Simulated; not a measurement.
# Simulated STM of Rh(100)-(2x1)-Ag surface alloy, part 2 of 3

What would an STM show on Rh(100)-(2x1)-Ag surface alloy at several biases?

Plane-wave DFT, PBE-D3(BJ), built-in PAW (the session's first sound run).

So far, work function, upper face (eV): step 2 (relaxing the slab) 4.79.

## 3. Band densities for the images

This step: plane-wave DFT, PBE-D3(BJ), built-in PAW; Tersoff-Hamann images.

In the Tersoff-Hamann model the current follows the density of the states between the Fermi level and the bias, at the tip's place. That density is a faint tail, so the mesh is dense, empty bands are added and converged tightly, and narrow windows give the spectrum.

Input file input.yaml:

```yaml
crystal:
  lattice:
    - [5.374011537, 0.0, 0.0]
    - [0.0, 2.6870057685, 0.0]
    - [0.0, 0.0, 23.048]
  atoms:
    - { symbol: Rh, position: [0.25, 0.5, 0.3687955571] }
    - { symbol: Rh, position: [0.75, 0.5, 0.3687955571] }
    - { symbol: Rh, position: [0.0, 0.0, 0.451232211] }
    - { symbol: Rh, position: [0.5, 0.0, 0.451232211] }
    - { symbol: Rh, position: [0.2505255301, 0.5, 0.5330350121] }
    - { symbol: Rh, position: [0.7494744699, 0.5, 0.5330350121] }
    - { symbol: Rh, position: [0.0, 0.0, 0.6114989265] }
    - { symbol: Ag, position: [0.5, 0.0, 0.6270254053] }
kpoints:
  mp_grid: { grid: [12, 22, 1] }
hamiltonian:
  xc: pbe
  dispersion: d3bj
scf:
  occupations: { method: fermi_dirac, width: 0.05 }
  convergence: { dr2_threshold: 1.0e-09 }
  n_extra_bands: 18
efield:
  axis: 3
  dipole_correction: true
  ramp_position: 0.97
  ramp_width: 0.06
output:
  band_densities:
    - { e_range: [-0.1, 0] }
    - { e_range: [-0.5, 0] }
    - { e_range: [-1.0, 0] }
    - { e_range: [0, 0.1] }
    - { e_range: [0, 0.5] }
    - { e_range: [0, 1.0] }
    - { e_range: [-2.0, -1.8] }
    - { e_range: [-1.8, -1.6] }
    - { e_range: [-1.6, -1.4] }
    - { e_range: [-1.4, -1.2] }
    - { e_range: [-1.2, -1.0] }
    - { e_range: [-1.0, -0.8] }
    - { e_range: [-0.8, -0.6] }
    - { e_range: [-0.6, -0.4] }
    - { e_range: [-0.4, -0.2] }
    - { e_range: [-0.2, 0.0] }
    - { e_range: [0.0, 0.2] }
    - { e_range: [0.2, 0.4] }
    - { e_range: [0.4, 0.6] }
    - { e_range: [0.6, 0.8] }
    - { e_range: [0.8, 1.0] }
    - { e_range: [1.0, 1.2] }
    - { e_range: [1.2, 1.4] }
    - { e_range: [1.4, 1.6] }
    - { e_range: [1.6, 1.8] }
    - { e_range: [1.8, 2.0] }
  band_residual_tolerance: 0.0001
  dos: { projected: true, e_range: [-5, 4] }
  write_potential: true
  write_density: true
  volumetric_format: npy
```

Started as:

```
$ dft run input.yaml --threads 4 --pin off --max-ram 6144MiB --backend cpu --events-out ev --progress --plain --runs-dir out
```

Numbers of over 12 decimals in the logs are rounded to 6 here.

Log:

```text
[...]
Crystal: 8 atoms, lattice volume = 332.813 Å³
Basis set: ecut = 420 eV, 6513 PW (Γ)
Bands: 87, of which v1, the nominal top of the filled ones, is band 69 counted from 1 (68 counted from 0)
Symmetry: 4 space group operations
[...]
k-points: 84 of 264
[...]
SCF iter   1: F=—  HF=-52410.354391 eV  |F-HF|=—  |Δ(HF+E_count)|=         —  Δρ=1.05e-2  dr2=2.97e0  ethr=1.77e-3  p=0.032 e·Å  D=1.74e-2 V/Å  ΔV_dip=-0.40 eV  dr2_dipole=8.31e-1  V_vac-E_F(+/−)=4.43/4.83 eV  ⟨swp⟩=8.2  Hψ=33395  notcnv=0  defer=274
[...]
SCF iter  12: F=-52410.303346 eV  HF=-52410.303346 eV  |F-HF|=2.15e-9  |Δ(HF+E_count)|=   1.15e-8  Δρ=1.96e-7  dr2=2.56e-10  ethr=1.00e-12  p=0.017 e·Å  D=9.01e-3 V/Å  ΔV_dip=-0.21 eV  dr2_dipole=1.70e-13  V_vac-E_F(+/−)=4.82/5.03 eV  ⟨swp⟩=18.4  Hψ=28986  notcnv=0
SCF 1 converged in 12 iterations: F = -52410.303346 eV  dr2 = 2.56e-10
[...]
NSCF: frozen V_eff on 2 k-points
efield: sawtooth ramp at fractional position 0.9700 (kept from the solve that this one continues, or follows in the run), width 0.0600; the density the first Hamiltonian is built on has a dipole p = 0.017 e·Å; the dipole correction subtracts the counter field D = 9.01e-3 V/Å, which shifts the + side's vacuum level by -0.21 eV against the − side's; the planar-averaged density in the ramp window peaks in size at 2.8e-6 e/Å³
[...]
SCF converged after 12 iterations
Free energy (F): -52410.303346 eV
[...]
Internal energy: -52410.192908 eV  (E = F + TS)
E sigma→0 (E₀):  -52410.248127 eV
Entropy (-TS):   -0.110438 eV (-13.805 meV/atom)
Fermi energy:    4.090090 eV
Dipole field:    D = 0.009010 V/Å  (p = 0.016571 e·Å, saw-weighted, corrected)
Work function:   Φ+ = 4.8220 eV   Φ− = 5.0296 eV
[...]
--- Band table (eV; the first three rows and the last of 84) ---
  k-point 0: bands = [... 65 lower, 3.6181, 3.7875, 3.9316, 4.0000, 4.3160, 4.4125, 4.6645, 4.7417, ... 14 higher]
  k-point 1: bands = [... 65 lower, 3.6105, 3.6723, 3.9585, 4.1193, 4.2144, 4.2641, 4.5606, 4.6539, ... 14 higher]
  k-point 2: bands = [... 65 lower, 3.4069, 3.7561, 3.8856, 4.0582, 4.1249, 4.1484, 4.3215, 4.5101, ... 14 higher]
  k-point 83: bands = [... 65 lower, 4.1517, 4.1596, 4.2305, 4.6051, 4.6157, 4.7728, 4.8645, 7.4687, ... 14 higher]
--- Band densities, each state counted as filled ---
  window                                       electrons  max residual (eV)  cut levels
  e_range: [-0.1, 0]                            1.477273             4.4e-6           0
  e_range: [-0.5, 0]                            7.068182             4.4e-6           0
  e_range: [-1, 0]                             13.606061             4.4e-6           0
  e_range: [0, 0.1]                             1.151515             1.7e-5           0
  e_range: [0, 0.5]                             5.674242             4.1e-5           0
  e_range: [0, 1]                              10.568182             4.9e-5           0
  e_range: [-2, -1.8]                           2.325758             2.4e-6           0
  e_range: [-1.8, -1.6]                         2.424242             2.5e-6           0
  e_range: [-1.6, -1.4]                         2.265152             3.1e-6           0
  e_range: [-1.4, -1.2]                         2.492424             3.0e-6           0
  e_range: [-1.2, -1]                           2.340909             3.1e-6           0
  e_range: [-1, -0.8]                           2.621212             3.0e-6           0
  e_range: [-0.8, -0.6]                         2.803030             3.1e-6           0
  e_range: [-0.6, -0.4]                         2.446970             3.1e-6           0
  e_range: [-0.4, -0.2]                         2.659091             3.2e-6           0
  e_range: [-0.2, 0]                            3.075758             4.4e-6           0
  e_range: [0, 0.2]                             2.515152             3.3e-5           0
  e_range: [0.2, 0.4]                           1.780303             3.2e-5           0
  e_range: [0.4, 0.6]                           3.333333             4.6e-5           0
  e_range: [0.6, 0.8]                           1.901515             4.5e-5           0
  e_range: [0.8, 1]                             1.037879             4.9e-5           0
  e_range: [1, 1.2]                             0.553030             4.8e-5           0
  e_range: [1.2, 1.4]                           0.590909             4.5e-5           0
  e_range: [1.4, 1.6]                           0.515152             3.3e-5           0
  e_range: [1.6, 1.8]                           0.484848             4.3e-5           0
  e_range: [1.8, 2]                             0.416667             3.6e-5           0
```

Run time: 99 s. Hardware: 4 threads of Arm Neoverse V2, shared host; peak memory 2.6 GiB.

Reading the cycles: dr2 is the Hartree energy of the density residual (eV), the measure of convergence; HF is the Harris–Foulkes estimate of the energy, which meets the free energy F at convergence.

This step gave:

- energy at zero smearing: -52410.2481 eV
- work function, upper face: 4.822 eV
- work function, lower face: 5.030 eV
- dipole along the normal: 0.01657 e·Å
- decay constant at -0.1 V: 1.170 Å⁻¹
- decay constant at -0.5 V: 1.195 Å⁻¹
- decay constant at -1 V: 1.211 Å⁻¹
- decay constant at +0.1 V: 1.211 Å⁻¹
- decay constant at +0.5 V: 1.134 Å⁻¹
- decay constant at +1 V: 1.094 Å⁻¹
- step between the vacuum levels: -0.2076 eV

Tip height over the top atom over a1 and a2. Constant current at the density 1.378e-05 e/Å^3, sample bias +0.1 V.

Ten even steps from '_' (2.88 Å) to '@' (3.11 Å):
```
----====++**##%%@@@@@@%%##**++====--
------====++##%%@@@@@@%%##++====----
--------==++##%%@@@@@@%%##++==------
::::::--==++**##%%@@%%##**++==--::::
....::::--==**##%%%%%%##**==--::::..
......::--==++##%%%%%%##++==--::....
______..::==++**##%%##**++==::..____
______..::--++**######**++--::..____
______..::--++**######**++--::..____
______..::--++**######**++--::..____
______..::==++**##%%##**++==::..____
......::--==++##%%%%%%##++==--::....
....::::--==**##%%%%%%##**==--::::..
::::::--==++**##%%@@%%##**++==--::::
--------==++##%%@@@@@@%%##++==------
------====++##%%@@@@@@%%##++====----
----====++**##%%@@@@@@%%##**++====--
========++**##%%@@@@@@%%##**++======
```
Columns: a1 from 0 to 0.944; rows upwards: a2 from 0 to 0.944.

Tip height over the top atom over a1 and a2. Constant current at the density 1.090e-07 e/Å^3, sample bias +0.1 V.

Values in Å, 12 rows by 16 columns, each cell a mean:
```
4.92 4.93 4.95 4.97 5.00 5.03 5.05 5.07 5.07 5.07 5.05 5.03 5.00 4.97 4.94 4.93
4.92 4.93 4.95 4.97 5.00 5.03 5.05 5.07 5.07 5.07 5.05 5.03 5.00 4.97 4.94 4.93
4.92 4.92 4.94 4.97 5.00 5.03 5.05 5.07 5.07 5.07 5.05 5.03 5.00 4.97 4.94 4.92
4.91 4.92 4.94 4.97 5.00 5.03 5.05 5.07 5.07 5.06 5.05 5.02 4.99 4.96 4.94 4.92
4.91 4.92 4.94 4.97 5.00 5.02 5.05 5.06 5.07 5.06 5.05 5.02 4.99 4.96 4.94 4.92
4.91 4.92 4.94 4.96 4.99 5.02 5.05 5.06 5.07 5.06 5.05 5.02 4.99 4.96 4.94 4.92
4.91 4.92 4.94 4.97 5.00 5.02 5.05 5.06 5.07 5.06 5.05 5.02 4.99 4.96 4.94 4.92
4.91 4.92 4.94 4.97 5.00 5.03 5.05 5.07 5.07 5.06 5.05 5.02 4.99 4.96 4.94 4.92
4.92 4.92 4.94 4.97 5.00 5.03 5.05 5.07 5.07 5.07 5.05 5.03 5.00 4.97 4.94 4.92
4.92 4.93 4.94 4.97 5.00 5.03 5.05 5.07 5.07 5.07 5.05 5.03 5.00 4.97 4.94 4.92
4.92 4.93 4.95 4.97 5.00 5.03 5.05 5.07 5.07 5.07 5.05 5.03 5.00 4.97 4.94 4.93
4.92 4.93 4.95 4.97 5.00 5.03 5.05 5.07 5.07 5.07 5.05 5.03 5.00 4.97 4.94 4.93
```
Columns: a1 from 0 to 0.944; rows upwards: a2 from 0 to 0.944.

Tip height over the top atom over a1 and a2. Constant current at the density 4.267e-05 e/Å^3, sample bias -0.1 V.

Ten even steps from '0' (2.96 Å) to '9' (3.07 Å):
```
332223579997532223
332223579997532223
332112468986421123
322112468886421122
221111357775311112
221001356765310012
211001246664210011
211000245654200011
110000245654200001
211000245654200011
211001246664210011
221001356765310012
221111357775311112
322112468886421122
332112468986421123
332223579997532223
332223579997532223
332223579997532223
```
Columns: a1 from 0 to 0.944; rows upwards: a2 from 0 to 0.944.

Tip height over the top atom over a1 and a2. Constant current at the density 1.809e-04 e/Å^3, sample bias -0.5 V.

Values in Å, 12 rows by 16 columns, each cell a mean:
```
3.09 3.08 3.05 3.02 2.99 2.97 2.97 2.97 2.97 2.97 2.97 2.97 2.99 3.02 3.06 3.08
3.08 3.07 3.05 3.02 2.99 2.97 2.96 2.97 2.97 2.97 2.96 2.97 2.99 3.02 3.05 3.08
3.08 3.07 3.04 3.01 2.98 2.96 2.95 2.96 2.96 2.95 2.95 2.96 2.98 3.01 3.04 3.07
3.07 3.06 3.03 3.00 2.97 2.95 2.94 2.95 2.95 2.94 2.94 2.95 2.97 3.00 3.04 3.06
3.06 3.05 3.03 2.99 2.96 2.94 2.93 2.94 2.94 2.94 2.93 2.94 2.96 3.00 3.03 3.06
3.06 3.05 3.02 2.99 2.96 2.94 2.93 2.93 2.93 2.93 2.93 2.94 2.96 2.99 3.03 3.05
3.06 3.05 3.03 2.99 2.96 2.94 2.93 2.93 2.94 2.93 2.93 2.94 2.96 3.00 3.03 3.05
3.07 3.06 3.03 3.00 2.97 2.95 2.94 2.94 2.94 2.94 2.94 2.95 2.97 3.00 3.03 3.06
3.07 3.06 3.04 3.01 2.97 2.96 2.95 2.95 2.95 2.95 2.95 2.96 2.98 3.01 3.04 3.07
3.08 3.07 3.05 3.01 2.98 2.96 2.96 2.96 2.96 2.96 2.96 2.97 2.98 3.02 3.05 3.07
3.09 3.08 3.05 3.02 2.99 2.97 2.97 2.97 2.97 2.97 2.97 2.97 2.99 3.02 3.05 3.08
3.09 3.08 3.05 3.02 2.99 2.97 2.97 2.97 2.98 2.97 2.97 2.98 2.99 3.02 3.06 3.08
```
Columns: a1 from 0 to 0.944; rows upwards: a2 from 0 to 0.944.

Density over a1 and a2. Constant height 5 Å over the top atom, sample bias -1 V.

Values in units of 1e-6 e/Å³, 12 rows by 16 columns, each cell a mean:
```
2.4 2.4 2.4 2.4 2.4 2.4 2.4 2.4 2.4 2.4 2.4 2.4 2.4 2.4 2.4 2.4
2.4 2.4 2.4 2.4 2.4 2.4 2.4 2.4 2.4 2.4 2.4 2.4 2.4 2.4 2.4 2.4
2.4 2.4 2.4 2.4 2.4 2.4 2.4 2.4 2.4 2.4 2.4 2.4 2.4 2.4 2.4 2.4
2.4 2.4 2.4 2.4 2.4 2.4 2.4 2.4 2.4 2.4 2.4 2.4 2.4 2.4 2.4 2.4
2.4 2.4 2.4 2.4 2.4 2.4 2.4 2.4 2.4 2.4 2.4 2.4 2.4 2.4 2.4 2.4
2.4 2.4 2.4 2.4 2.4 2.4 2.4 2.4 2.4 2.4 2.4 2.4 2.4 2.4 2.4 2.4
2.4 2.4 2.4 2.4 2.4 2.4 2.4 2.4 2.4 2.4 2.4 2.4 2.4 2.4 2.4 2.4
2.4 2.4 2.4 2.4 2.4 2.4 2.4 2.4 2.4 2.4 2.4 2.4 2.4 2.4 2.4 2.4
2.4 2.4 2.4 2.4 2.4 2.4 2.4 2.4 2.4 2.4 2.4 2.4 2.4 2.4 2.4 2.4
2.4 2.4 2.4 2.4 2.4 2.4 2.4 2.4 2.4 2.4 2.4 2.4 2.4 2.4 2.4 2.4
2.4 2.4 2.4 2.4 2.4 2.4 2.4 2.4 2.4 2.4 2.4 2.4 2.4 2.4 2.4 2.4
2.4 2.4 2.4 2.4 2.4 2.4 2.4 2.4 2.4 2.4 2.4 2.4 2.4 2.4 2.4 2.4
```
Columns: a1 from 0 to 0.944; rows upwards: a2 from 0 to 0.944.

Table of local density of states 4 A over the top atom by energy, zero at the Fermi level; values in e/(Å³ eV):

| energy (eV) | mean over the cell | over Ag (atom 8) | over Rh (atom 7) |
| --- | --- | --- | --- |
| -1.90 | 6.3e-6 | 7.3e-6 | 5.6e-6 |
| -1.70 | 3.9e-6 | 5.4e-6 | 2.6e-6 |
| -1.50 | 6.1e-6 | 8.7e-6 | 4.1e-6 |
| -1.30 | 1.1e-5 | 1.8e-5 | 4.8e-6 |
| -1.10 | 8.9e-6 | 1.1e-5 | 6.4e-6 |
| -0.90 | 2.1e-5 | 2.7e-5 | 1.6e-5 |
| -0.70 | 2.4e-5 | 2.9e-5 | 2.1e-5 |
| -0.50 | 1.6e-5 | 1.6e-5 | 1.7e-5 |
| -0.30 | 3.0e-5 | 2.7e-5 | 3.6e-5 |
| -0.10 | 4.7e-5 | 4.3e-5 | 5.2e-5 |
| -0.05 | 4.2e-5 | 4.7e-5 | 4.0e-5 |
| 0.05 | 1.2e-5 | 1.5e-5 | 1.0e-5 |
| 0.10 | 2.5e-5 | 2.9e-5 | 2.3e-5 |
| 0.30 | 2.4e-5 | 2.9e-5 | 2.2e-5 |
| 0.50 | 5.6e-5 | 6.3e-5 | 5.3e-5 |
| 0.70 | 2.3e-5 | 2.8e-5 | 1.9e-5 |
| 0.90 | 5.5e-5 | 6.3e-5 | 5.1e-5 |
| 1.10 | 8.2e-5 | 9.5e-5 | 7.3e-5 |
| 1.30 | 7.2e-5 | 8.5e-5 | 6.1e-5 |
| 1.50 | 7.4e-5 | 9.1e-5 | 6.1e-5 |
| 1.70 | 1.6e-4 | 1.8e-4 | 1.4e-4 |
| 1.90 | 6.3e-5 | 7.9e-5 | 4.9e-5 |

States from -1 to 0 eV. Table of planar mean of the window's density by height over the top atom:

| height over the top atom (Å) | planar mean of the window's density (e/Å³) |
| --- | --- |
| 1.50 | 0.00876 |
| 1.75 | 0.00515 |
| 2.00 | 0.00298 |
| 2.25 | 0.00170 |
| 2.50 | 9.6e-4 |
| 2.75 | 5.4e-4 |
| 3.00 | 3.0e-4 |
| 3.25 | 1.7e-4 |
| 3.50 | 9.2e-5 |
| 3.75 | 5.1e-5 |
| 4.00 | 2.8e-5 |
| 4.25 | 1.5e-5 |
| 4.50 | 8.2e-6 |
| 4.75 | 4.4e-6 |
| 5.00 | 2.4e-6 |
| 5.25 | 1.3e-6 |
| 5.50 | 7.0e-7 |
| 5.75 | 3.8e-7 |
| 6.00 | 2.0e-7 |
| 6.25 | 1.1e-7 |
| 6.50 | 5.9e-8 |
| 6.75 | 3.2e-8 |
| 7.00 | 1.8e-8 |

Projected DOS per atom over height of the atomic layer and energy from the Fermi level. Layers: Rh2 Rh2 Rh2 AgRh from below.

Ten even steps from '_' (0.12 states/eV) to '@' (2.59 states/eV), each cell a mean:
```
________
________
________
________
________
________
..______
::::::..
####**--
****++--
@@++++++
@@==**==
##==++++
%%====++
##====++
******==
##**##==
++==++##
--====##
==++==%%
==##==@@
::##++##
```
Columns: height of the atomic layer (Å) from 8.5 to 14.3; rows upwards: energy from the Fermi level (eV) from -4.97 to 3.92.

Band density in the ca plane at fractional y = 0.000, with atoms of Rh and Ag within 0.2 Å of it.

Values in units of 1e-2 Å⁻³, 8 rows by 16 columns, each cell a mean:
```
0.0 0.1 0.1 2.5 5.1 0.8 0.2 6.3 5.9 0.6 0.0 0.0 0.0 0.0 0.0 0.0
0.1 0.2 0.2 0.2 0.5 0.2 0.3 0.6 0.9 0.2 0.0 0.0 0.0 0.0 0.0 0.0
0.1 0.3 0.2 0.3 0.9 0.1 0.2 0.1 0.5 0.2 0.0 0.0 0.0 0.0 0.0 0.0
0.1 0.1 0.1 2.5 5.6 0.8 0.1 0.4 1.8 0.3 0.0 0.0 0.0 0.0 0.0 0.0
0.1 0.2 0.1 1.5 3.6 0.5 0.1 0.3 1.5 0.3 0.0 0.0 0.0 0.0 0.0 0.0
0.1 0.3 0.2 0.1 0.4 0.1 0.3 0.1 0.3 0.2 0.0 0.0 0.0 0.0 0.0 0.0
0.1 0.2 0.2 0.4 1.1 0.2 0.2 1.5 1.9 0.3 0.0 0.0 0.0 0.0 0.0 0.0
0.0 0.1 0.1 4.2 8.6 1.2 0.2 9.2 8.0 0.7 0.0 0.0 0.0 0.0 0.0 0.0
```
Columns run along c (16.0 Å, from fractional 0.27 to 0.97 of the cell), rows up along a (5.4 Å). Atoms in or near the plane, at fractional coordinates: Rh at (0.45, 0.00), Rh at (0.45, 0.50), Rh at (0.61, 0.00), Ag at (0.63, 0.50).

Band density in the ca plane at fractional y = 0.000, with atoms of Rh and Ag within 0.2 Å of it.

Values in units of 1e-1 Å⁻³, 8 rows by 16 columns, each cell a mean:
```
0.0 0.1 0.1 1.0 2.4 0.3 0.1 2.9 2.7 0.3 0.0 0.0 0.0 0.0 0.0 0.0
0.0 0.2 0.1 0.1 0.3 0.1 0.1 0.3 0.4 0.1 0.0 0.0 0.0 0.0 0.0 0.0
0.0 0.1 0.1 0.2 0.6 0.1 0.1 0.1 0.2 0.1 0.0 0.0 0.0 0.0 0.0 0.0
0.0 0.1 0.1 1.2 2.9 0.4 0.0 0.2 0.7 0.1 0.0 0.0 0.0 0.0 0.0 0.0
0.0 0.1 0.1 0.8 2.0 0.3 0.1 0.1 0.6 0.1 0.0 0.0 0.0 0.0 0.0 0.0
0.0 0.2 0.1 0.1 0.3 0.1 0.1 0.1 0.1 0.1 0.0 0.0 0.0 0.0 0.0 0.0
0.0 0.1 0.1 0.2 0.6 0.1 0.1 0.7 0.8 0.1 0.0 0.0 0.0 0.0 0.0 0.0
0.0 0.1 0.1 1.6 3.7 0.5 0.1 4.5 4.0 0.4 0.0 0.0 0.0 0.0 0.0 0.0
```
Columns run along c (16.0 Å, from fractional 0.27 to 0.97 of the cell), rows up along a (5.4 Å). Atoms in or near the plane, at fractional coordinates: Rh at (0.45, 0.00), Rh at (0.45, 0.50), Rh at (0.61, 0.00), Ag at (0.63, 0.50).

Band density in the ca plane at fractional y = 0.000, with atoms of Rh and Ag within 0.2 Å of it.

Values in units of 1e-1 Å⁻³, 8 rows by 16 columns, each cell a mean:
```
0.1 0.2 0.2 1.6 3.8 0.5 0.2 5.3 4.9 0.5 0.0 0.0 0.0 0.0 0.0 0.0
0.1 0.3 0.3 0.2 0.5 0.1 0.2 0.6 0.8 0.2 0.0 0.0 0.0 0.0 0.0 0.0
0.1 0.3 0.3 0.3 1.2 0.2 0.2 0.1 0.4 0.2 0.0 0.0 0.0 0.0 0.0 0.0
0.0 0.1 0.2 2.4 5.6 0.8 0.1 0.4 1.6 0.2 0.0 0.0 0.0 0.0 0.0 0.0
0.0 0.2 0.2 1.5 4.0 0.5 0.1 0.3 1.3 0.2 0.0 0.0 0.0 0.0 0.0 0.0
0.1 0.3 0.3 0.2 0.6 0.2 0.2 0.2 0.3 0.2 0.0 0.0 0.0 0.0 0.0 0.0
0.1 0.3 0.3 0.4 1.1 0.2 0.2 1.4 1.6 0.2 0.0 0.0 0.0 0.0 0.0 0.0
0.0 0.2 0.2 2.5 5.6 0.7 0.3 8.1 7.1 0.6 0.0 0.0 0.0 0.0 0.0 0.0
```
Columns run along c (16.0 Å, from fractional 0.27 to 0.97 of the cell), rows up along a (5.4 Å). Atoms in or near the plane, at fractional coordinates: Rh at (0.45, 0.00), Rh at (0.45, 0.50), Rh at (0.61, 0.00), Ag at (0.63, 0.50).

By hand: a state at energy E under a flat barrier decays with κ = 0.512 √(barrier in eV) Å⁻¹. For the window at +0.1 V the mean barrier is 4.82 − (+0.05) = 4.77 eV, so κ = 1.12 Å⁻¹ for states at the zone centre; the fit gives 1.21 Å⁻¹. It is larger, as for states with momentum along the surface, which decay faster.

Over the biases and setpoints the corrugation runs from 0.0088 to 0.23 Å.

(Part 2 of 3 ends here.)

[Logs are printed without paths, hosts, clocks, repeated set-up lines and the standing remarks that a program may print on its own settings, such as how far it seeks lower states.]

[Hosts, paths, dates, database ids (printed as entryN), source tags and the programs' standing remarks are cut or masked in the printed files.]
